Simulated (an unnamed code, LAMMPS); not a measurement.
# A frame of liquid Al from 1400 K, run at 300 K (94 atoms) in motion, part 2 of 3

Wanted: a short trajectory of a frame of liquid Al from 1400 K, run at 300 K (94 atoms) with its pair distributions.

unnamed code; Kohn-Sham DFT, PBE, PAW (set soft_2), plane waves.

The cell: 94 Al. The starting topology of bonds comes from the classical model. The cell was made at 1400 K but the dynamics is set to 300 K: the trajectory isn't one at 1400 K.

So far. Step 3 (Dynamics started at 300 K): Over the second half of 84 fs the temperature averages 638 K, falling from about 727 to 580 K (means over the first and last quarter of that half). The atoms reach a mean square displacement of 0.21 Å² at the end; the farthest move is 0.99 Å. The mean temperature of 638 K lies well off the 300 K of the input, so the thermostat hasn't yet brought the run to equilibrium.

**4. Local order late in the run**

The g(r) is a mean over the second half; what follows it is taken at the last frame.

Density 2.31 g/cm³, 19.44 Å³ an atom.

Mean of 23 frames. Pair distribution function in bins of 0.2 Å:

| r (Å) | total |
| --- | --- |
| 2.30 | 0.02 |
| 2.50 | 0.91 |
| 2.70 | 2.80 |
| 2.90 | 2.52 |
| 3.10 | 1.63 |
| 3.30 | 0.87 |
| 3.50 | 0.74 |
| 3.70 | 0.56 |
| 3.90 | 0.67 |
| 4.10 | 0.66 |
| 4.30 | 0.78 |
| 4.50 | 0.86 |
| 4.70 | 1.07 |
| 4.90 | 1.15 |
| 5.10 | 1.30 |
| 5.30 | 1.23 |
| 5.50 | 1.11 |
| 5.70 | 0.94 |
| 5.90 | 0.96 |

Bonds by pair of elements; cutoffs follow the first minimum of g(r), held within bounds set by covalent radii, and pairs that aren't listed don't count as bonded:

| pair A-B | cutoff (Å) | bonds | mean length (Å) | spread (Å) | shortest (Å) | B about A | A about B |
| --- | --- | --- | --- | --- | --- | --- | --- |
| Al-Al | 3.68 | 514 | 3.00 | 0.295 | 2.43 | 10.9 | 10.9 |

How many atoms have how many bonded neighbours:

| element | mean | 8 | 9 | 10 | 11 | 12 | 13 |
| --- | --- | --- | --- | --- | --- | --- | --- |
| Al | 10.9 | 2 | 10 | 16 | 37 | 22 | 7 |

Bond length by coordination (bonds to H left out):

| element | coordination | atoms | mean bond length (Å) |
| --- | --- | --- | --- |
| Al | 8 | 2 | 2.90 |
| Al | 9 | 10 | 2.94 |
| Al | 10 | 16 | 2.95 |
| Al | 11 | 37 | 3.00 |
| Al | 12 | 22 | 3.02 |
| Al | 13 | 7 | 3.04 |

The first peak of g(r) lies near 2.8 Å. Counting bonds as in the table, 39 % of Al atoms have 11 bonded neighbours. Bonds at Al atoms with 9 neighbours average 2.94 Å, against 3.04 Å at those with 13.

**5. Single point at the last frame**

The last frame is solved once more, with the analyses that the dynamics left out.

The input, input.yaml:

```yaml
crystal:
  lattice:
    - [12.22482, 0.0, 0.0]
    - [0.0, 12.22482, 0.0]
    - [0.0, 0.0, 12.22482]
  atoms:
    - { symbol: Al, position: [0.70304, 0.59397, 0.64459] }
    - { symbol: Al, position: [0.968, 0.85981, 0.54555] }
    - { symbol: Al, position: [0.51975, 0.76229, 0.71934] }
    - { symbol: Al, position: [0.36404, 0.82073, 0.52114] }
    - { symbol: Al, position: [0.32878, 0.76189, 0.83228] }
    - { symbol: Al, position: [0.22987, 0.16251, 0.73883] }
    - { symbol: Al, position: [0.49611, 0.40235, 0.57144] }
    - { symbol: Al, position: [0.4563, 0.32203, 0.81515] }
    - { symbol: Al, position: [0.6756, 0.40185, 0.76534] }
    - { symbol: Al, position: [0.19475, 0.2788, 0.95414] }
    - { symbol: Al, position: [0.99064, 0.22694, 0.06665] }
    - { symbol: Al, position: [0.77467, 0.79274, 0.63108] }
    - { symbol: Al, position: [0.33347, 0.63033, 0.43649] }
    - { symbol: Al, position: [0.59487, 0.31189, 0.98728] }
    - { symbol: Al, position: [0.86059, 0.61567, 0.83577] }
    - { symbol: Al, position: [0.77641, 0.6418, 0.45312] }
    - { symbol: Al, position: [0.19569, 0.39139, 0.74014] }
    - { symbol: Al, position: [0.53693, 0.08301, 0.9449] }
    - { symbol: Al, position: [0.50173, 0.99474, 0.15218] }
    - { symbol: Al, position: [0.93321, 0.00565, 0.12667] }
    - { symbol: Al, position: [0.62346, 0.5588, 0.9032] }
    - { symbol: Al, position: [0.39425, 0.55856, 0.69082] }
    - { symbol: Al, position: [0.01598, 0.4747, 0.94603] }
    - { symbol: Al, position: [0.1679, 0.3028, 0.19216] }
    - { symbol: Al, position: [0.75107, 0.19605, 0.8163] }
    - { symbol: Al, position: [0.46543, 0.4114, 0.1339] }
    - { symbol: Al, position: [0.31821, 0.49013, 0.90877] }
    - { symbol: Al, position: [0.96052, 0.18383, 0.26965] }
    - { symbol: Al, position: [0.84924, 0.11063, 0.64827] }
    - { symbol: Al, position: [0.82321, 0.43125, 0.29289] }
    - { symbol: Al, position: [0.96312, 0.59832, 0.31748] }
    - { symbol: Al, position: [0.68919, 0.44904, 0.13102] }
    - { symbol: Al, position: [0.60416, 0.96516, 0.75522] }
    - { symbol: Al, position: [0.75285, 0.65089, 0.23319] }
    - { symbol: Al, position: [0.53194, 0.26207, 0.42184] }
    - { symbol: Al, position: [0.77023, 0.99632, 0.50303] }
    - { symbol: Al, position: [0.99068, 0.43876, 0.15998] }
    - { symbol: Al, position: [0.76119, 0.05563, 0.00469] }
    - { symbol: Al, position: [0.18283, 0.46447, 0.32974] }
    - { symbol: Al, position: [0.35292, 0.20351, 0.28945] }
    - { symbol: Al, position: [0.00098, 0.34952, 0.40583] }
    - { symbol: Al, position: [0.30554, 0.2263, 0.50584] }
    - { symbol: Al, position: [0.5396, 0.69282, 0.50571] }
    - { symbol: Al, position: [0.90954, 0.81642, 0.24304] }
    - { symbol: Al, position: [0.17091, 0.00861, 0.54493] }
    - { symbol: Al, position: [0.3986, 0.03684, 0.5601] }
    - { symbol: Al, position: [0.0051, 0.658, 0.10949] }
    - { symbol: Al, position: [0.81563, 0.93106, 0.79957] }
    - { symbol: Al, position: [0.12255, 0.8732, 0.16215] }
    - { symbol: Al, position: [0.37343, 0.22007, 0.0782] }
    - { symbol: Al, position: [0.79022, 0.42918, 0.53857] }
    - { symbol: Al, position: [0.43683, 0.13228, 0.7305] }
    - { symbol: Al, position: [0.58051, 0.89734, 0.54687] }
    - { symbol: Al, position: [0.16956, 0.6682, 0.27194] }
    - { symbol: Al, position: [0.01574, 0.42248, 0.60772] }
    - { symbol: Al, position: [0.83013, 0.37708, 0.97323] }
    - { symbol: Al, position: [0.40979, 0.43689, 0.34428] }
    - { symbol: Al, position: [0.94941, 0.63916, 0.64307] }
    - { symbol: Al, position: [0.04065, 0.20839, 0.5824] }
    - { symbol: Al, position: [0.58477, 0.66754, 0.09733] }
    - { symbol: Al, position: [0.87965, 0.81493, 0.98343] }
    - { symbol: Al, position: [0.14315, 0.61786, 0.81782] }
    - { symbol: Al, position: [0.17485, 0.0882, 0.14681] }
    - { symbol: Al, position: [0.61584, 0.47207, 0.36029] }
    - { symbol: Al, position: [0.97955, 0.30632, 0.80841] }
    - { symbol: Al, position: [0.10101, 0.58988, 0.49226] }
    - { symbol: Al, position: [0.18805, 0.49626, 0.09186] }
    - { symbol: Al, position: [0.66344, 0.8413, 0.94203] }
    - { symbol: Al, position: [0.00955, 0.99989, 0.36286] }
    - { symbol: Al, position: [0.41844, 0.80812, 0.02451] }
    - { symbol: Al, position: [0.50585, 0.0228, 0.37026] }
    - { symbol: Al, position: [0.28032, 0.92832, 0.7102] }
    - { symbol: Al, position: [0.5612, 0.19948, 0.22375] }
    - { symbol: Al, position: [0.53004, 0.66717, 0.30712] }
    - { symbol: Al, position: [0.99405, 0.78713, 0.77693] }
    - { symbol: Al, position: [0.15643, 0.79319, 0.42888] }
    - { symbol: Al, position: [0.73152, 0.04231, 0.25965] }
    - { symbol: Al, position: [0.73092, 0.88303, 0.12908] }
    [... 10 atom lines left out ...]
    - { symbol: Al, position: [0.38326, 0.5925, 0.1868] }
    - { symbol: Al, position: [0.66093, 0.84607, 0.34133] }
    - { symbol: Al, position: [0.78702, 0.24625, 0.15009] }
    - { symbol: Al, position: [0.79189, 0.60606, 0.02635] }
    - { symbol: Al, position: [0.63584, 0.24888, 0.61551] }
    - { symbol: Al, position: [0.04024, 0.00216, 0.72426] }
kpoints:
  mp_grid: { grid: [2, 2, 2] }
hamiltonian:
  xc: pbe
scf:
  occupations: { method: fermi_dirac, width: 0.1 }
output:
  forces: true
  stress: true
  populations: intrinsic
  dos:
    method: { smearing: { sigma: 0.08 } }
    de: 0.1
    projected: { site_lists: { Al: [Al] } }
  eigenvalues: true
  write_density: true
  write_potential: true
  volumetric_format: npy
  elf: true
```

Run with:

```console
$ dft run input.yaml --threads 8 --pin off --max-ram 15872MiB --backend cpu --events-out ev --progress --plain --runs-dir out
```

Numbers of over 12 decimals in the logs are rounded to 6 here.

Log:

```text
[...]
Crystal: 94 atoms, lattice volume = 1826.953 Å³
Basis set: ecut = 420 eV, 35729 PW (Γ), exchange–correlation on 180×180×180 points (8 copies of the dense FFT grid, shifted against one another)
Bands: 235, of which v1, the nominal top of the filled ones, is band 141 counted from 1 (140 counted from 0)
Symmetry: 1 space group operations
[...]
k-points: 8
[...]
SCF iter   1: F=—  HF=-50502.744499 eV  |F-HF|=—  |Δ(HF+E_count)|=         —  Δρ=1.50e-3  dr2=1.64e-1  ethr=1.77e-3  ⟨swp⟩=6.8  Hψ=9743  notcnv=0  defer=73
[...]
SCF iter   7: F=-50502.745427 eV  HF=-50502.745427 eV  |F-HF|=5.65e-9  |Δ(HF+E_count)|=   2.14e-8  Δρ=6.59e-7  dr2=1.91e-8  ethr=3.55e-11  ⟨swp⟩=18.6  Hψ=12117  notcnv=0
SCF 1 converged in 7 iterations: F = -50502.745427 eV  dr2 = 1.91e-8
[...]
SCF converged after 7 iterations
Free energy (F): -50502.745427 eV
[...]
Internal energy: -50501.293410 eV  (E = F + TS)
E sigma→0 (E₀):  -50502.019418 eV
Entropy (-TS):   -1.452017 eV (-15.447 meV/atom)
Fermi energy:    6.156140 eV
[...]
--- Forces (eV/Å), atoms counted from 1 ---
  atom   1  Al    -0.73080577    -0.16437464     1.06640350
  atom   2  Al     0.15724882     0.22065175    -0.03759552
  atom   3  Al     0.19064169    -0.45234695     0.28222957
  atom   4  Al    -0.25173079     0.67577702     0.20054995
  atom   5  Al    -0.26684616    -0.55984710    -0.02730127
  atom   6  Al    -1.02291513     0.22042994     0.00925140
  atom   7  Al    -0.14692164     0.82868756     0.35433699
  atom   8  Al    -0.17948318     0.80136227     0.00254079
  atom   9  Al     0.09767930     0.11077721    -0.01070571
  atom  10  Al    -0.20393560     0.07482627    -0.27638207
  atom  11  Al     0.41192840     0.18347030    -0.75366539
  atom  12  Al    -0.10078640     0.46440653    -0.05131496
  atom  13  Al    -0.28754144    -0.48542605    -0.18666703
  atom  14  Al     0.24720091    -0.48447658    -0.22896879
[...]
atom  93  Al     0.68839124    -0.76612337     0.09940796
  atom  94  Al     0.41849020    -0.34513063    -0.27690531
  max |Σ_I F_I| component: 1.00e-5 eV/Å
--- Stress (GPa, compression-positive) ---
       -2.370312       0.051141      -0.073632
        0.051141      -1.313738       1.157680
       -0.073632       1.157680      -0.215057
  P = ⅓ Tr σ = -1.2997 GPa (-12.997 kbar)
--- Band table (eV; the first three rows and the last of 8) ---
[...]
--- intrinsic populations: 94 sites ---
  site symbol       q [e]
     0     Al      3.0581
     1     Al      2.9621
     2     Al      2.9840
[...]
93     Al      3.0587
  spilling = -0.000000 (of n_electrons = 282.000000)
```

It took 92 s on 8 threads of Arm Neoverse V2, shared host; peak memory 13 GiB; 9.4 min of CPU time.

The program notes that it cut back its work space to fit the memory limit.

Numbers from this run:

```
free energy                             : -50502.7454 eV
free energy per atom                    : -537.2632 eV/atom
SCF cycles                              : 7
pressure                                : -1.3 GPa
r.m.s. force component                  : 0.451 eV/Å
longest force                           : 1.736 eV/Å
Fermi energy                            : 6.156 eV
levels partly filled by over 2 per cent : 136
```

Neighbours are counted within 3.68 Å (Al-Al), the cutoffs taken from the dynamics.

Length of the force by element and coordination:

| element | coordination | atoms | mean length of the force (eV/Å) | spread | least | most |
| --- | --- | --- | --- | --- | --- | --- |
| Al | all | 94 | 0.702 | 0.343 | 0.120 | 1.74 |
| Al | 8 | 2 | 0.827 | 0.120 | 0.707 | 0.947 |
| Al | 9 | 10 | 0.762 | 0.437 | 0.235 | 1.48 |
| Al | 10 | 16 | 0.685 | 0.367 | 0.148 | 1.30 |
| Al | 11 | 37 | 0.715 | 0.291 | 0.284 | 1.74 |
| Al | 12 | 22 | 0.657 | 0.364 | 0.120 | 1.41 |
| Al | 13 | 7 | 0.689 | 0.337 | 0.190 | 1.28 |

Intrinsic-atomic-orbital charges by element and coordination:

| element | coordination | atoms | mean charge (e) | spread | least | most |
| --- | --- | --- | --- | --- | --- | --- |
| Al | all | 94 | 0 | 0.0481 | -0.113 | 0.0996 |
| Al | 8 | 2 | -0.0619 | 0.0374 | -0.0993 | -0.0246 |
| Al | 9 | 10 | -0.0333 | 0.0426 | -0.110 | 0.0174 |
| Al | 10 | 16 | -0.03 | 0.0451 | -0.113 | 0.0679 |
| Al | 11 | 37 | 0.0086 | 0.041 | -0.101 | 0.084 |
| Al | 12 | 22 | 0.0099 | 0.0409 | -0.0684 | 0.0688 |
| Al | 13 | 7 | 0.0572 | 0.0233 | 0.0353 | 0.0996 |

States in the cell by windows of 0.5 eV, zero at the Fermi level; the larger projections on atomic orbitals stand beside the total:

| from (eV) | to (eV) | total | Al p | Al s |
| --- | --- | --- | --- | --- |
| -10 | -9.5 | 4.0 | 1.5 | 2.5 |
| -9.5 | -9 | 6.3 | 3.1 | 3.2 |
| -9 | -8.5 | 7.3 | 3.9 | 3.4 |
| -8.5 | -8 | 7.5 | 4.3 | 3.2 |
| -8 | -7.5 | 11.6 | 6.9 | 4.7 |
| -7.5 | -7 | 9.5 | 5.8 | 3.7 |
| -7 | -6.5 | 12.2 | 7.6 | 4.6 |
| -6.5 | -6 | 11.5 | 7.1 | 4.3 |
| -6 | -5.5 | 15.6 | 9.8 | 5.7 |
| -5.5 | -5 | 13.9 | 8.8 | 5.0 |
| -5 | -4.5 | 13.8 | 9.0 | 4.7 |
| -4.5 | -4 | 14.2 | 9.3 | 4.8 |
| -4 | -3.5 | 18.1 | 12.4 | 5.6 |
| -3.5 | -3 | 18.9 | 13.6 | 5.1 |
| -3 | -2.5 | 17.3 | 12.7 | 4.4 |
| -2.5 | -2 | 16.5 | 12.2 | 4.0 |
| -2 | -1.5 | 21.6 | 15.5 | 5.7 |
| -1.5 | -1 | 18.9 | 13.3 | 5.1 |
| -1 | -0.5 | 21.0 | 14.9 | 5.5 |
| -0.5 | 0 | 21.6 | 15.0 | 5.8 |
| 0 | 0.5 | 22.2 | 15.3 | 6.0 |
| 0.5 | 1 | 21.2 | 14.5 | 5.5 |
| 1 | 1.5 | 19.3 | 13.2 | 4.7 |
| 1.5 | 2 | 24.7 | 17.1 | 5.7 |

The curve was stored every 0.100 eV, coarse against its broadening of 0.08 eV, so these counts are rough.

Between -11 and -10 eV lie 1 more states.

The levels nearest the highest filled one (over half full), pooled over k-points and spins:

| level less the highest filled one (eV) | occupation |
| --- | --- |
| -0.0439 | 1.25 |
| -0.0435 | 1.24 |
| -0.0316 | 1.19 |
| -0.018 | 1.12 |
| -0.0173 | 1.12 |
| 0 | 1.03 |
| 0.0084 | 0.989 |
| 0.0112 | 0.976 |
| 0.0118 | 0.972 |
| 0.026 | 0.902 |
| 0.0272 | 0.896 |
| 0.0299 | 0.882 |

Valence density in the bc plane at fractional x = 0.183, with atoms of Al within 0.2 Å of it. It is the smooth field of the valence electrons, not physical close to the nuclei.

Ten even steps from '0' (0.06 e/Å³) to '9' (0.30 e/Å³), each cell a mean:
```
6421013420134323332223444433344446
6421013421144321222223443211123456
3211112455554221223455543100012344
1111123344554433345543454200000111
1112344444555445445532464210000111
2234433555552114544445675421111222
4345433555542114421224677544333344
5444555533345565310012564235544456
7543333321124564200002441014543467
4444322210012454311112454345433465
0134322211112344433334567776433441
1255444432111234555555556777543442
6665567652101234556655556643554455
5555656753101245666555567511355445
5556522453112454466555578853454445
5555544553223531037766679985433445
5444455554445741148885226764223344
5544444566567876567773003553333444
5655555663136876555555335544445555
7521367752016877655444554445544566
6410266665446786334544444456544556
5533454445555563002565655666655544
4443322345543454223556643466555544
5321112454454345554444542355445555
```
Columns run along b (12.2 Å), rows up along c (12.2 Å). Atoms in or near the plane, at fractional coordinates: Al at (0.28, 0.95), Al at (0.39, 0.74), Al at (0.30, 0.19), Al at (0.46, 0.33), Al at (0.01, 0.54), Al at (0.67, 0.27), Al at (0.09, 0.15), Al at (0.50, 0.09), Al at (0.74, 0.64).

Electrostatic potential energy in the bc plane at fractional x = 0.183, with atoms of Al within 0.2 Å of it. With pseudopotentials it is smooth inside the atoms' cores, unlike the true potential.

Ten even steps from '0' (-12 eV) to '9' (9 eV), each cell a mean:
```
5899997214305899999998743468873001
6899997203205899999998888899974112
8999998632257999998644579999998667
9999988888888788996200048999999999
9998644689862125886100047999999999
9985100268611310688522368899999888
9985000268611420689887775457888778
8987534689852125899999720102788778
6788888999998778999999603530589876
0137999999999888999999720102799741
5205899999998766788878875457898612
2116899899998766787656888755688620
3467766789999888887656886200048874
8887310268999987778778885023027888
7885001048999631126888886200047887
5786300258998304403775335655688865
6788766788887403303640210479999865
8888888863235642247730440379988888
8633478620211677788862002688655688
5112026611420577556887667887301378
4035116741014651011489888887311478
7200148987678730451278743467766788
8766789887788851110477300027888888
7899998621147886445787300027886435
```
Columns run along b (12.2 Å; values clipped at the 3rd and 97th percentile), rows up along c (12.2 Å). Atoms in or near the plane, at fractional coordinates: Al at (0.28, 0.95), Al at (0.39, 0.74), Al at (0.30, 0.19), Al at (0.46, 0.33), Al at (0.01, 0.54), Al at (0.67, 0.27), Al at (0.09, 0.15), Al at (0.50, 0.09), Al at (0.74, 0.64).

Intrinsic-atomic-orbital charges run from -0.11 to +0.10 e. Among metals such projection charges depend strongly on the orbitals used and are no measure of ionicity. Within 0.4 eV of the Fermi level the largest share is Al p (72 % of the projected weight).

A closer look about Al39, which has 12 bonded neighbours where the commonest count for Al is 11: 13 atoms, nearest first, numbered in the order of the input, with positions taken from that point.

| atom | x | y | z | distance (Å) | bonds | intrinsic-atomic-orbital charge (e) | Fx | Fy | Fz (eV/Å) |
| --- | --- | --- | --- | --- | --- | --- | --- | --- | --- |
| Al39 | 0.00 | 0.00 | 0.00 | 0.00 | 12 | -0.02 | 0.15 | -0.25 | 0.05 |
| Al54 | -0.16 | 2.49 | -0.71 | 2.59 | 12 | -0.05 | 0.41 | -0.14 | -1.20 |
| Al24 | -0.18 | -1.98 | -1.68 | 2.60 | 11 | -0.03 | 0.01 | -0.53 | -0.15 |
| Al66 | -1.00 | 1.53 | 1.99 | 2.70 | 10 | 0.00 | 0.18 | -0.25 | -0.05 |
| Al41 | -2.22 | -1.41 | 0.93 | 2.79 | 12 | 0.01 | -0.01 | 0.35 | -0.04 |
| Al80 | 1.09 | -0.44 | 2.54 | 2.80 | 9 | -0.07 | -0.43 | 0.93 | 0.09 |
| Al57 | 2.77 | -0.34 | 0.18 | 2.80 | 11 | -0.01 | -0.58 | -0.33 | 0.36 |
| Al67 | 0.06 | 0.39 | -2.91 | 2.93 | 11 | 0.01 | 0.56 | 0.37 | -0.18 |
| Al13 | 1.84 | 2.03 | 1.30 | 3.03 | 13 | 0.08 | -0.29 | -0.49 | -0.19 |
| Al31 | -2.69 | 1.64 | -0.15 | 3.15 | 11 | -0.01 | -0.13 | 0.16 | 0.45 |
| Al37 | -2.35 | -0.31 | -2.08 | 3.15 | 13 | 0.04 | -0.31 | -0.37 | 0.10 |
| Al89 | 2.45 | 1.57 | -1.75 | 3.39 | 11 | 0.00 | -1.41 | 0.78 | -0.65 |
| Al84 | -0.47 | -3.56 | 0.69 | 3.66 | 11 | -0.05 | 0.03 | -0.04 | -0.52 |

The column of bonds counts only the pairs Al-Al within 3.68 Å; other neighbours, such as metal atoms beside each other in a compound, aren't counted, and periodic images can show an atom twice.

(Continued in part 3 of 3.)

[Logs are printed without paths, hosts, clocks, repeated set-up lines and the standing remarks that a program may print on its own settings, such as how far it seeks lower states.]

[Hosts, paths, dates, database ids (printed as entryN), source tags and the programs' standing remarks are cut or masked in the printed files.]
